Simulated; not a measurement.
**(KCl)2(PbTe)2 [001] superlattice, started as rocksalt type: phonons and vibrational spectra**

Wanted: phonon frequencies of (KCl)2(PbTe)2 [001] superlattice, started as rocksalt type and what follows from them.

Calculated with an electronic-structure code; DFT LDA, scalar-relativistic, plane waves, PAW.

The structure was built from a prototype and need not be the compound's stable phase.

### 1. Starting point

The structure is tetragonal, space group P4/nmm (No. 129). The conventional cell has a = 4.508 Å, b = 4.508 Å, c = 12.750 Å, α = 90.00°, β = 90.00°, γ = 90.00°. Nearest to Cl lie 5 K at 3.19 Å and 1 Pb at 3.19 Å. K has 5 Cl at 3.19 Å and 1 Te at 3.19 Å nearest. Nearest to Pb lie 1 Cl at 3.19 Å and 5 Te at 3.19 Å. Nearest to Te lie 5 Pb at 3.19 Å and 1 K at 3.19 Å. Farther neighbours and most contacts between anions are not listed.

### 2. Relaxation

The cell and atoms are relaxed, since residual forces and stress would shift the frequencies.

Contents of input.yaml:

```yaml
crystal:
  lattice:
    - [3.1875, 3.1875, 0.0]
    - [-3.1875, 3.1875, 0.0]
    - [0.0, 0.0, 12.75]
  atoms:
    - { symbol: Cl, position: [0.5, 0.5, 0.0] }
    - { symbol: Cl, position: [0.0, 0.0, 0.25] }
    - { symbol: K, position: [0.0, 0.0, 0.0] }
    - { symbol: K, position: [0.5, 0.5, 0.25] }
    - { symbol: Pb, position: [0.0, 0.0, 0.5] }
    - { symbol: Pb, position: [0.5, 0.5, 0.75] }
    - { symbol: Te, position: [0.5, 0.5, 0.5] }
    - { symbol: Te, position: [0.0, 0.0, 0.75] }
kpoints:
  mp_grid: { grid: [6, 6, 2] }
hamiltonian:
  xc: lda
scf:
  occupations: { method: gaussian, width: 0.02 }
output:
  forces: true
  stress: true
  eigenvalues: true
relax:
  adjacent_minimum: "off"
  f_tol: 0.005
  max_steps: 80
  cell: { stress_tol: 0.05 }
```

On the command line:

```console
$ dft run input.yaml --threads 8 --pin off --max-ram 14336MiB --backend cpu --events-out ev --progress --plain --runs-dir out
```

Numbers of over 12 decimals in the logs are rounded to 6 here.

What it wrote:

```text
Engine: dft, x86_64-unknown-linux-gnu
Pseudopotentials: kind: paw
Pseudopotential: Cl, paw, valence charge 7, recommended cutoff 420 eV (normal), Cl.paw
Pseudopotential: K, paw, valence charge 9, recommended cutoff 420 eV (normal), K.paw
Pseudopotential: Pb, paw, valence charge 14, recommended cutoff 420 eV (normal), Pb.paw
Pseudopotential: Te, paw, valence charge 16, recommended cutoff 420 eV (normal), Te.paw
Functional definition: SPW92
  exchange = slater_x
  correlation = pw_c
Crystal: 8 atoms, lattice volume = 259.084 Å³
Basis set: ecut = 420 eV, 5075 PW (Γ)
Bands: 56, of which v1, the nominal top of the filled ones, is band 46 counted from 1 (45 counted from 0)
Symmetry: 16 space group operations
Space group: P4/nmm (ITA 129), of the structure as read, at distance tolerance 6.4e-5 Å
k-points: 20 of 72
Non-local potential: Cl, projectors of the file, l = 0: 2, l = 1: 2, l = 2: 2
Non-local potential: K, projectors of the file, l = 0: 3, l = 1: 2, l = 2: 2
Non-local potential: Pb, projectors of the file, l = 0: 2, l = 1: 2, l = 2: 2, l = 3: 2
Non-local potential: Te, projectors of the file, l = 0: 2, l = 1: 2, l = 2: 2, l = 3: 2
PAW form: soft (Blöchl's): semilocal exchange-correlation on the pseudo side does not see the compensation charge
PAW frozen core: Cl, regenerated for the run's functional, and the local potential with it (the file was generated under x = pbe(κ = 0.804, μ = 0.219515), c = pbe(β = 0.066725))
PAW frozen core: K, regenerated for the run's functional, and the local potential with it (the file was generated under x = pbe(κ = 0.804, μ = 0.219515), c = pbe(β = 0.066725))
PAW frozen core: Pb, regenerated for the run's functional, and the local potential with it (the file was generated under x = pbe(κ = 0.804, μ = 0.219515), c = pbe(β = 0.066725))
PAW frozen core: Te, regenerated for the run's functional, and the local potential with it (the file was generated under x = pbe(κ = 0.804, μ = 0.219515), c = pbe(β = 0.066725))
PAW one-centre angular grid: Cl, 110 points (default); XC on 64 Gauss nodes
PAW one-centre angular grid: K, 110 points (default); XC on 64 Gauss nodes
PAW one-centre angular grid: Pb, 590 points (default); XC on 64 Gauss nodes
PAW one-centre angular grid: Te, 590 points (default); XC on 64 Gauss nodes
Initial density: superposition of atomic densities (neutral atoms: chi_scale 0, normalization atom), corrected by the library's trained network
Initial wavefunctions: pseudopotential atomic-orbital guess
Functional: x = slater, c = lda
SCF iter   1: F=—  HF=-41948.550449 eV  |F-HF|=—  |Δ(HF+E_count)|=         —  Δρ=5.83e-3  dr2=1.33e-1  ethr=1.77e-3  ⟨swp⟩=8.6  Hψ=5415  notcnv=0  defer=2
preconditioner: auto → Resta (q_TF=auto, 2.296 Å⁻¹)  ε∞=2.9  [insulator: Δε(μ)=1.413 eV  Ē_g=13.780 eV  σ=0.020 eV  W_gap=1.00  n_scr=56 (ndim 8)  ℏωp=19.0 eV  f_vac=0.081  D(μ)=0.00/eV (n_scr^D=0)  ε∞_Penn≈2.9]
SCF iter   2: F=—  HF=-41948.515637 eV  |F-HF|=—  |Δ(HF+E_count)|=   3.48e-2  Δρ=2.72e-3  dr2=1.47e-2  ethr=1.45e-4  ⟨swp⟩=3.0  Hψ=1734  notcnv=0  defer=80
SCF iter   3: F=—  HF=-41948.511146 eV  |F-HF|=—  |Δ(HF+E_count)|=   4.49e-3  Δρ=8.24e-4  dr2=1.77e-3  ethr=1.60e-5  ⟨swp⟩=3.1  Hψ=2086  notcnv=0  defer=80
SCF iter   4: F=—  HF=-41948.510708 eV  |F-HF|=—  |Δ(HF+E_count)|=   4.39e-4  Δρ=1.63e-4  dr2=1.13e-4  ethr=1.92e-6  ⟨swp⟩=2.1  Hψ=1195  notcnv=0  defer=80
SCF iter   5: F=—  HF=-41948.510704 eV  |F-HF|=—  |Δ(HF+E_count)|=   4.19e-6  Δρ=5.51e-5  dr2=7.98e-6  ethr=1.23e-7  ⟨swp⟩=3.0  Hψ=1939  notcnv=0  defer=80
SCF iter   6: F=—  HF=-41948.510812 eV  |F-HF|=—  |Δ(HF+E_count)|=   1.09e-4  Δρ=1.51e-5  dr2=8.37e-7  ethr=8.67e-9  ⟨swp⟩=3.0  Hψ=1974  notcnv=0  defer=80
SCF iter   7: F=-41948.510813 eV  HF=-41948.510813 eV  |F-HF|=1.24e-8  |Δ(HF+E_count)|=   3.37e-7  Δρ=3.27e-6  dr2=3.88e-8  ethr=1.09e-10  ⟨swp⟩=13.4  Hψ=6167  notcnv=0
SCF 1 converged in 7 iterations: F = -41948.510813 eV  dr2 = 3.88e-8
  greatest PAW one-centre occupation: 0.999 electrons in one spin orbital (limit 2), on the Te atom at site 7 (counted from 0), in its partial waves of l = 2
relax step   1: F+E_penalty+E_count = -41948.51081277 eV  Δ(F+E_penalty+E_count) = +0.000e0 eV  max|allowed force component| = 5.123e-1 eV/Å  Δτ_max = 0.0000 Å  P = -1.078 GPa  Ω = 259.084 Å³  (7 SCF iters, dr2 threshold 1.00e-7 eV, accepted)
Crystal: 8 atoms, lattice volume = 249.566 Å³
Basis set: ecut = 420 eV, 4963 PW (Γ)
Initial density: handed on by an earlier stage of this run
Initial wavefunctions: those handed on with the density
iter 1 solved again at ethr=3.35e-4 eV; its pass at ethr=3.10e-3 eV (dr2=3.08e-1 eV) is discarded
SCF iter   1: F=—  HF=-41948.694571 eV  |F-HF|=—  |Δ(HF+E_count)|=         —  Δρ=7.10e-3  dr2=3.14e-1  ethr=3.35e-4  ⟨swp⟩=2.7  Hψ=5568  notcnv=0
preconditioner: auto → Resta (q_TF=auto, 2.310 Å⁻¹)  ε∞=2.9  [insulator: Δε(μ)=1.596 eV  Ē_g=13.992 eV  σ=0.020 eV  W_gap=1.00  n_scr=56 (ndim 8)  ℏωp=19.4 eV  f_vac=0.066  D(μ)=0.00/eV (n_scr^D=0)  ε∞_Penn≈2.9]
SCF iter   2: F=—  HF=-41948.604092 eV  |F-HF|=—  |Δ(HF+E_count)|=   9.05e-2  Δρ=2.13e-3  dr2=3.10e-2  ethr=3.35e-4  ⟨swp⟩=3.6  Hψ=1967  notcnv=0  defer=2
SCF iter   3: F=—  HF=-41948.594746 eV  |F-HF|=—  |Δ(HF+E_count)|=   9.35e-3  Δρ=7.24e-4  dr2=1.64e-3  ethr=3.37e-5  ⟨swp⟩=3.9  Hψ=1949  notcnv=0  defer=2
SCF iter   4: F=—  HF=-41948.594299 eV  |F-HF|=—  |Δ(HF+E_count)|=   4.47e-4  Δρ=1.08e-4  dr2=3.66e-5  ethr=1.78e-6  ⟨swp⟩=2.2  Hψ=1763  notcnv=0  defer=5
SCF iter   5: F=—  HF=-41948.594404 eV  |F-HF|=—  |Δ(HF+E_count)|=   1.05e-4  Δρ=3.14e-5  dr2=3.62e-6  ethr=3.97e-8  ⟨swp⟩=2.1  Hψ=1674  notcnv=0  defer=5
SCF iter   6: F=-41948.594404 eV  HF=-41948.594404 eV  |F-HF|=2.80e-8  |Δ(HF+E_count)|=   6.26e-7  Δρ=6.89e-6  dr2=1.70e-7  ethr=8.70e-10  ⟨swp⟩=9.8  Hψ=5454  notcnv=0
SCF 2 converged in 6 iterations: F = -41948.594404 eV  dr2 = 1.70e-7
relax step   2: F+E_penalty+E_count = -41948.59440361 eV  Δ(F+E_penalty+E_count) = -8.359e-2 eV  max|allowed force component| = 3.628e-1 eV/Å  Δτ_max = 0.1263 Å  P = +0.601 GPa  Ω = 249.566 Å³  energy of the carried Pulay correction = +9.218e-4 eV  (6 SCF iters, dr2 threshold 8.00e-7 eV, accepted)
Crystal: 8 atoms, lattice volume = 251.904 Å³
iter 1 solved again at ethr=1.40e-5 eV; its pass at ethr=3.10e-3 eV (dr2=1.29e-2 eV) is discarded
SCF iter   1: F=—  HF=-41948.637940 eV  |F-HF|=—  |Δ(HF+E_count)|=         —  Δρ=1.93e-3  dr2=1.32e-2  ethr=1.40e-5  ⟨swp⟩=3.1  Hψ=5414  notcnv=0
preconditioner: auto → Resta (q_TF=auto, 2.307 Å⁻¹)  ε∞=2.9  [insulator: Δε(μ)=1.503 eV  Ē_g=13.918 eV  σ=0.020 eV  W_gap=1.00  n_scr=56 (ndim 8)  ℏωp=19.3 eV  f_vac=0.067  D(μ)=0.00/eV (n_scr^D=0)  ε∞_Penn≈2.9]
SCF iter   2: F=—  HF=-41948.634542 eV  |F-HF|=—  |Δ(HF+E_count)|=   3.40e-3  Δρ=8.96e-4  dr2=1.92e-3  ethr=1.40e-5  ⟨swp⟩=2.5  Hψ=1560  notcnv=0
SCF iter   3: F=—  HF=-41948.634051 eV  |F-HF|=—  |Δ(HF+E_count)|=   4.90e-4  Δρ=2.26e-4  dr2=1.21e-4  ethr=2.08e-6  ⟨swp⟩=2.0  Hψ=1371  notcnv=0
SCF iter   4: F=—  HF=-41948.634148 eV  |F-HF|=—  |Δ(HF+E_count)|=   9.67e-5  Δρ=4.37e-5  dr2=7.56e-6  ethr=1.31e-7  ⟨swp⟩=2.1  Hψ=1729  notcnv=0
SCF iter   5: F=—  HF=-41948.634148 eV  |F-HF|=—  |Δ(HF+E_count)|=   5.58e-7  Δρ=1.36e-5  dr2=8.71e-7  ethr=8.70e-10  ⟨swp⟩=9.6  Hψ=5534  notcnv=0
SCF iter   6: F=-41948.634148 eV  HF=-41948.634148 eV  |F-HF|=8.48e-8  |Δ(HF+E_count)|=   1.79e-8  Δρ=4.90e-6  dr2=1.29e-7  ethr=8.70e-10  ⟨swp⟩=4.8  Hψ=3901  notcnv=0
SCF 3 converged in 6 iterations: F = -41948.634148 eV  dr2 = 1.29e-7
relax step   3: F+E_penalty+E_count = -41948.63414751 eV  Δ(F+E_penalty+E_count) = -3.974e-2 eV  max|allowed force component| = 6.717e-2 eV/Å  Δτ_max = 0.0620 Å  P = -0.095 GPa  Ω = 251.904 Å³  energy of the carried Pulay correction = +6.921e-4 eV  (6 SCF iters, dr2 threshold 8.00e-7 eV, accepted)
[...]
relax step   4: F+E_penalty+E_count = -41948.63614761 eV  Δ(F+E_penalty+E_count) = -2.000e-3 eV  max|allowed force component| = 2.915e-2 eV/Å  Δτ_max = 0.0127 Å  P = +0.010 GPa  Ω = 251.257 Å³  energy of the carried Pulay correction = +7.555e-4 eV  (5 SCF iters, dr2 threshold 2.82e-7 eV, accepted)
[...]
relax step   5: F+E_penalty+E_count = -41948.63640712 eV  Δ(F+E_penalty+E_count) = -2.595e-4 eV  max|allowed force component| = 4.673e-3 eV/Å  Δτ_max = 0.0091 Å  P = -0.025 GPa  Ω = 251.734 Å³  energy of the carried Pulay correction = +7.088e-4 eV  (5 SCF iters, dr2 threshold 5.31e-8 eV, accepted)
Initial wavefunctions: pseudopotential atomic-orbital guess (no wavefunctions were taken with the density)
iter 1 solved again at ethr=1.15e-7 eV; its pass at ethr=3.10e-3 eV (dr2=1.06e-4 eV) is discarded
SCF iter   1: F=—  HF=-41948.635787 eV  |F-HF|=—  |Δ(HF+E_count)|=         —  Δρ=2.76e-5  dr2=3.43e-7  ethr=1.15e-7  ⟨swp⟩=4.2  Hψ=8709  notcnv=0
preconditioner: auto → Resta (q_TF=auto, 2.307 Å⁻¹)  ε∞=2.9  [insulator: Δε(μ)=1.525 eV  Ē_g=13.928 eV  σ=0.020 eV  W_gap=1.00  n_scr=56 (ndim 8)  ℏωp=19.3 eV  f_vac=0.065  D(μ)=0.00/eV (n_scr^D=0)  ε∞_Penn≈2.9]
SCF iter   2: F=—  HF=-41948.635732 eV  |F-HF|=—  |Δ(HF+E_count)|=   5.58e-5  Δρ=1.38e-5  dr2=8.38e-8  ethr=3.73e-10  ⟨swp⟩=2.2  Hψ=2005  notcnv=0
SCF iter   3: F=—  HF=-41948.635732 eV  |F-HF|=—  |Δ(HF+E_count)|=   2.55e-9  Δρ=2.06e-6  dr2=3.54e-9  ethr=9.11e-11  ⟨swp⟩=2.2  Hψ=1996  notcnv=0
SCF iter   4: F=—  HF=-41948.635732 eV  |F-HF|=—  |Δ(HF+E_count)|=  3.71e-10  Δρ=2.64e-7  dr2=2.47e-10  ethr=3.85e-12  ⟨swp⟩=2.1  Hψ=1490  notcnv=0
SCF iter   5: F=-41948.635732 eV  HF=-41948.635732 eV  |F-HF|=1.46e-11  |Δ(HF+E_count)|=  5.09e-11  Δρ=9.02e-8  dr2=3.79e-11  ethr=1.00e-12  ⟨swp⟩=6.4  Hψ=4402  notcnv=0
SCF 6 converged in 5 iterations: F = -41948.635732 eV  dr2 = 3.79e-11
relax step   6: F+E_penalty+E_count = -41948.63573169 eV  Δ(F+E_penalty+E_count) = +6.754e-4 eV  max|allowed force component| = 4.658e-3 eV/Å  Δτ_max = 0.0000 Å  P = -0.026 GPa  Ω = 251.734 Å³  stress off target by 3.96e-2 GPa  SCF on the basis re-selected at this cell (its energy is not comparable with the rows above)  (5 SCF iters)
basis re-selected at this cell: Δ(F+E_penalty+E_count) = +6.754e-4 eV, ΔP = -0.001 GPa vs the last step (what re-selecting the basis moved, of the pressure what is left beyond the Pulay correction that the steps carried, after the strain that the cell walked since its last selection, with what the two solves' SCF thresholds leave and, on support functions, any second-order correction that the steps lacked; it is no measure of the basis error at this ecutwfc). The dense FFT grid was sized anew with the basis: this SCF ran on 30×30×90 points, the steps before it on 32×32×90, so part of this shift can come from that change (see relax.cell in the input reference). [rest of the remark cut]
SCF converged after 5 iterations
Free energy (F): -41948.635732 eV
Harris-Foulkes:  -41948.635732 eV  (|F-HF|=1.46e-11)
Internal energy: -41948.635732 eV  (E = F + TS)
E sigma→0 (E₀):  -41948.635732 eV
Fermi energy:    6.853300 eV
--- Per-component energies (eV) ---
  E_band       = -949.704376
  E_kinetic    = 1773.104931
  E_local      = -8570.992935  (includes V_loc(G=0)·N_el)
  E_nonlocal   = 190.275957
  E_hartree    = 4099.609406
  E_xc         = -1166.569762
  E_vxc        = -1050.163841  (∫ρ·V_xc dr)
  E_paw        = -31958.382202  (= ΣΔE_a)
  E_vpaw       = -1491.147426  (= ΣTr[D̂ρ^β])
  E_aug_tail   = -0.000083  (compensation charges beyond the density's cutoff)
  E_ewald      = -6317.778921
  E_core_change = 2.097879  (= ΣΔE_core)
  E_smearing   = -0.000000  (= −TS)
  E_closure    = 0.000000  (closes the sum)
  Σ components = -41948.635732   (vs F -41948.635732, Δ=0.00e0)
--- Forces (eV/Å), atoms counted from 1 ---
  atom   1  Cl    -0.00000000    -0.00000000    -0.00027600
  atom   2  Cl    -0.00000000     0.00000000     0.00027600
  atom   3  K      0.00000000     0.00000000     0.00465819
  atom   4  K      0.00000000     0.00000000    -0.00465819
  atom   5  Pb     0.00000000    -0.00000000     0.00130888
  atom   6  Pb    -0.00000000    -0.00000000    -0.00130888
  atom   7  Te     0.00000000    -0.00000000     0.00057927
  atom   8  Te     0.00000000    -0.00000000    -0.00057927
  max |Σ_I F_I| component: 1.45e-24 eV/Å
--- Stress (GPa, compression-positive) ---
       -0.039616       0.000000       0.000000
        0.000000      -0.039616       0.000000
        0.000000       0.000000       0.001125
  P = ⅓ Tr σ = -0.0260 GPa (-0.260 kbar)
--- Band table (eV; the first three rows and the last of 20) ---
  k-point 0: bands = [... 42 lower, 3.6795, 4.5906, 4.5906, 5.4989, 8.3977, 9.0912, 9.5778, 10.2051, ... 6 higher]
  k-point 1: bands = [... 42 lower, 3.9863, 4.5807, 4.5807, 5.4316, 7.9418, 9.7619, 9.7766, 9.8055, ... 6 higher]
  k-point 2: bands = [... 42 lower, 4.0558, 4.8090, 5.1001, 5.4443, 8.2486, 9.4761, 9.5460, 9.7608, ... 6 higher]
  k-point 19: bands = [... 42 lower, 3.1105, 3.1105, 4.8483, 4.8483, 9.2175, 9.2175, 10.0922, 10.0922, ... 6 higher]
--- Relaxed structure (5 steps of the walk, 5 accepted, 1 SCFs on fresh bases) ---
  F+E_penalty+E_count = -41948.63573169 eV   max|allowed force component| = 4.658e-3 eV/Å   (the final SCF, on the basis selected at the relaxed cell)
  cell:  # Å, volume = 251.7340 Å³
    - [3.156739, 3.156739, 0.0]
    - [-3.156739, 3.156739, 0.0]
    - [0.0, 0.0, 12.630903]
  atoms:
    - { symbol: Cl, position: [0.5, 0.5, 0.000823858] }
    - { symbol: Cl, position: [0, 0, 0.249176] }
    - { symbol: K, position: [0, 0, 0.010390] }
    - { symbol: K, position: [0.5, 0.5, 0.239610] }
    - { symbol: Pb, position: [0, 0, 0.503863] }
    - { symbol: Pb, position: [0.5, 0.5, 0.746137] }
    - { symbol: Te, position: [0.5, 0.5, 0.503833] }
    - { symbol: Te, position: [0, 0, 0.746167] }
```

Elapsed: 17 s, on 8 threads of Intel Xeon Platinum 8375C at 2.90GHz (Ice Lake), shared host; peak memory 1.2 GiB.

The steps of the relaxation:

| step | energy less that of the first step (eV) | largest force component (eV/Å) | pressure (GPa) | volume (Å³) |
| --- | --- | --- | --- | --- |
| 1 | 0.0000 | 0.5123 | -1.08 | 259.08 |
| 2 | -0.0836 | 0.3628 | 0.60 | 249.57 |
| 3 | -0.1233 | 0.0672 | -0.09 | 251.90 |
| 4 | -0.1253 | 0.0291 | 0.01 | 251.26 |
| 5 | -0.1256 | 0.0047 | -0.02 | 251.73 |
| 6* | -0.1249 | 0.0047 | -0.03 | 251.73 |

Relaxation steps marked * repeat the geometry before them on a plane-wave basis chosen anew for their cell, so energy and pressure can jump there.

Forces are held to the 16 operations that the run works with; a distortion that breaks them can't arise in this run.

| conventional cell, symmetrised | before | after | change |
| --- | --- | --- | --- |
| a (Å) | 4.508 | 4.464 | -1.0 % |
| b (Å) | 4.508 | 4.464 | -1.0 % |
| c (Å) | 12.750 | 12.631 | -0.9 % |
| volume (Å³/atom) | 32.39 | 31.47 | -2.8 % |

The atoms that moved most (Å, as changes of fractional coordinates times the final cell):

| atom | dx | dy | dz | length |
| --- | --- | --- | --- | --- |
| K4 | 0.000 | 0.000 | -0.131 | 0.131 |
| K3 | 0.000 | 0.000 | 0.131 | 0.131 |
| Pb6 | 0.000 | 0.000 | -0.049 | 0.049 |
| Pb5 | 0.000 | 0.000 | 0.049 | 0.049 |
| Te8 | 0.000 | 0.000 | -0.048 | 0.048 |
| Te7 | 0.000 | 0.000 | 0.048 | 0.048 |
| Cl1 | 0.000 | 0.000 | 0.010 | 0.010 |
| Cl2 | 0.000 | 0.000 | -0.010 | 0.010 |

Final coordinates:

```cif
data_structure
_symmetry_space_group_name_H-M 'P 1'
_symmetry_Int_Tables_number 1
_cell_length_a 4.4643
_cell_length_b 4.4643
_cell_length_c 12.6309
_cell_angle_alpha 90.000
_cell_angle_beta 90.000
_cell_angle_gamma 90.000
_cell_volume 251.73
loop_
_atom_site_label
_atom_site_type_symbol
_atom_site_fract_x
_atom_site_fract_y
_atom_site_fract_z
_atom_site_occupancy
Cl1 Cl 0.50000 0.50000 0.00082 1
Cl2 Cl 0.00000 0.00000 0.24918 1
K3 K 0.00000 0.00000 0.01039 1
K4 K 0.50000 0.50000 0.23961 1
Pb5 Pb 0.00000 0.00000 0.50386 1
Pb6 Pb 0.50000 0.50000 0.74614 1
Te7 Te 0.50000 0.50000 0.50383 1
Te8 Te 0.00000 0.00000 0.74617 1
```

This step gave:

```
pressure           : -0.02604 GPa
gap on the k-mesh  : 1.525 eV
volume per atom    : 31.47 Å³
direct gap on mesh : 1.525 eV
```

In this step the volume went from 32.39 to 31.47 Å³/atom.

### 3. Relaxing to small forces for the phonons

Phonons need a cell at rest on their own settings, so the relaxation is repeated with tight tolerances on forces and stress on the k mesh and occupations of the first response run.

Contents of input.yaml:

```yaml
crystal:
  lattice:
    - [3.1567393764, 3.1567393764, 0.0]
    - [-3.1567393764, 3.1567393764, 0.0]
    - [0.0, 0.0, 12.6309033492]
  atoms:
    - { symbol: Cl, position: [0.5, 0.5, 0.0008238582] }
    - { symbol: Cl, position: [0.0, 0.0, 0.2491761418] }
    - { symbol: K, position: [0.0, 0.0, 0.010389838] }
    - { symbol: K, position: [0.5, 0.5, 0.239610162] }
    - { symbol: Pb, position: [0.0, 0.0, 0.5038630222] }
    - { symbol: Pb, position: [0.5, 0.5, 0.7461369778] }
    - { symbol: Te, position: [0.5, 0.5, 0.5038334159] }
    - { symbol: Te, position: [0.0, 0.0, 0.7461665841] }
kpoints:
  mp_grid: { grid: [8, 8, 2] }
hamiltonian:
  xc: lda
scf:
  occupations: { method: fixed }
output:
  forces: true
  stress: true
  eigenvalues: true
relax:
  adjacent_minimum: "off"
  f_tol: 0.001
  max_steps: 60
  cell: { stress_tol: 0.01 }
```

What it wrote:

```text
[...]
Crystal: 8 atoms, lattice volume = 251.734 Å³
Basis set: ecut = 420 eV, 4963 PW (Γ)
Bands: 56, of which v1, the nominal top of the filled ones, is band 46 counted from 1 (45 counted from 0)
Symmetry: 16 space group operations
[...]
k-points: 30 of 128
[...]
- [3.156220, 3.156220, 0.0]
    - [-3.156220, 3.156220, 0.0]
    - [0.0, 0.0, 12.630352]
  atoms:
    - { symbol: Cl, position: [0.5, 0.5, 0.000806003] }
    - { symbol: Cl, position: [0, 0, 0.249194] }
    - { symbol: K, position: [0, 0, 0.010472] }
    - { symbol: K, position: [0.5, 0.5, 0.239528] }
    - { symbol: Pb, position: [0, 0, 0.503905] }
    - { symbol: Pb, position: [0.5, 0.5, 0.746095] }
    - { symbol: Te, position: [0.5, 0.5, 0.503928] }
    - { symbol: Te, position: [0, 0, 0.746072] }
[key lines of the parts left out:]
SCF converged after 6 iterations
Free energy (F): -41948.632615 eV
Fermi energy:    6.231203 eV
P = ⅓ Tr σ = 0.0000 GPa (0.000 kbar)
```

Run time: 17 s. Hardware: 8 threads; peak memory 1.2 GiB.

Little changed from the start: no atom moved by 0.005 Å and no cell edge by 0.1 %.

Numbers from this step:

```
pressure           : 4.85e-5 GPa
gap on the k-mesh  : 1.392 eV
volume per atom    : 31.46 Å³
direct gap on mesh : 1.400 eV
```

The largest force component left is 0.59 meV/Å and the pressure is 0.000 GPa, within the tolerances set. The cell now holds 31.46 Å³/atom.

(Continued in part 2 of 3.)

[Logs are printed without paths, hosts, clocks, repeated set-up lines and the standing remarks that a program may print on its own settings, such as how far it seeks lower states.]

[Hosts, paths, dates, database ids (printed as entryN), source tags and the programs' standing remarks are cut or masked in the printed files.]
